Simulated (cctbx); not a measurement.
# Interatomic vectors of Al2V3PdC

Space group Fd-3m (no. 227, origin choice 1), a = 11.3210 Å, b = 11.3210 Å, c = 11.3210 Å, α = 90.00°, β = 90.00°, γ = 90.00°, content Pd16 V48 Al32 C16.

Simulated single-crystal data (cctbx): Mo Kα, λ = 0.71073 Å, to d = 0.65 Å, 70 % of the full sphere, strongest reflection 20000 counts, noise from counting, a 1.5 % proportional error and a noise floor of 2 counts (s.d.); no absorption.

Patterson synthesis from sharpened amplitudes, origin scaled to 1000:

```text
Patterson group F m -3 m
      u       v       w   height  length (A)
  0.000   0.000   0.000   1000.0     0.00
  0.000   0.250   0.250    380.6     4.00
  0.000   0.000   0.500    138.7     5.66
  0.127   0.127   0.184    130.0     2.91
  0.067   0.124   0.376    129.9     4.54
  0.250   0.250   0.250    128.9     4.90
  0.000   0.190   0.190    118.3     3.05
  0.000   0.000   0.403     63.6     4.56
  0.000   0.000   0.083     56.2     0.94
  0.053   0.053   0.198     52.7     2.39
  0.056   0.056   0.244     51.3     2.91
  0.000   0.095   0.095     50.6     1.52
  0.086   0.250   0.250     48.3     4.12
  0.000   0.156   0.344     45.2     4.28
```

Q: Assign the vectors.

A peak at u stands for all pairs with xi − xj = u, with weight Σ ZiZj against Σ Z² = 65232 at the origin. Peak heights follow these weights only roughly, since form factors, motion and series ripples differ, all vectors within 0.55 Å of a peak are counted as merged into it though the farther ones add only part of their weight, and F(000) is left out, which lowers the whole map:

| u | v | w | shortest length (Å) | height | 1000 ΣZiZj/ΣZ² | pairs in the cell |
| --- | --- | --- | --- | --- | --- | --- |
| 0.000 | 0.250 | 0.250 | 4.00 | 381 | 332 | 8 × Pd–Pd, 16 × Pd–C, 8 × C–C |
| 0.000 | 0.000 | 0.500 | 5.66 | 139 | 135 | 32 × Pd–C |
| 0.127 | 0.127 | 0.184 | 2.91 | 130 | 130 | 8 × Pd–V |
| 0.067 | 0.124 | 0.376 | 4.55 | 130 | 203 | 8 × Pd–V, 16 × V–Al |
| 0.250 | 0.250 | 0.250 | 4.90 | 129 | 195 | 24 × V–V |
| 0.000 | 0.190 | 0.190 | 3.04 | 118 | 224 | 16 × V–V, 16 × V–Al, 8 × Al–Al |
| 0.000 | 0.000 | 0.403 | 4.56 | 64 | 65 | 8 × V–V |
| 0.000 | 0.000 | 0.083 | 0.94 | 56 | 0 | none within 0.55 Å |
| 0.053 | 0.053 | 0.198 | 2.40 | 53 | 73 | 8 × Pd–Al |
| 0.056 | 0.056 | 0.244 | 2.90 | 51 | 175 | 8 × Pd–Al, 8 × V–V, 8 × V–Al |

The table stops at ten peaks or at a height of 45, below which ripples compete. In the model behind the data Pd, the heaviest element, has 1 independent site: (7/8, 7/8, 1/8), up to an allowed shift of origin; the Pd–Pd vectors are differences of these positions and their symmetry mates. The whole model:

| atom | mult. | x | y | z | Ueq (Å²) |
| --- | --- | --- | --- | --- | --- |
| Pd1 | 16 | 7/8 | 7/8 | 1/8 | 0.0195 |
| V1 | 48 | 1/4 | 0.9412 | 1/4 | 0.0200 |
| Al1 | 32 | 0.3307 | 0.3307 | 0.3307 | 0.0273 |
| C1 | 16 | 3/8 | 7/8 | 1/8 | 0.0301 |

The model was made for the exercise: a known structure type with other elements put in, its volume estimated, not relaxed; displacement parameters are assumed.

Run time: 0.43 s on 1 thread of Arm Neoverse N1, shared host (cctbx, Patterson map, Al2V3PdC).

[Logs are printed without paths, hosts, clocks, repeated set-up lines and the standing remarks that a program may print on its own settings, such as how far it seeks lower states.]
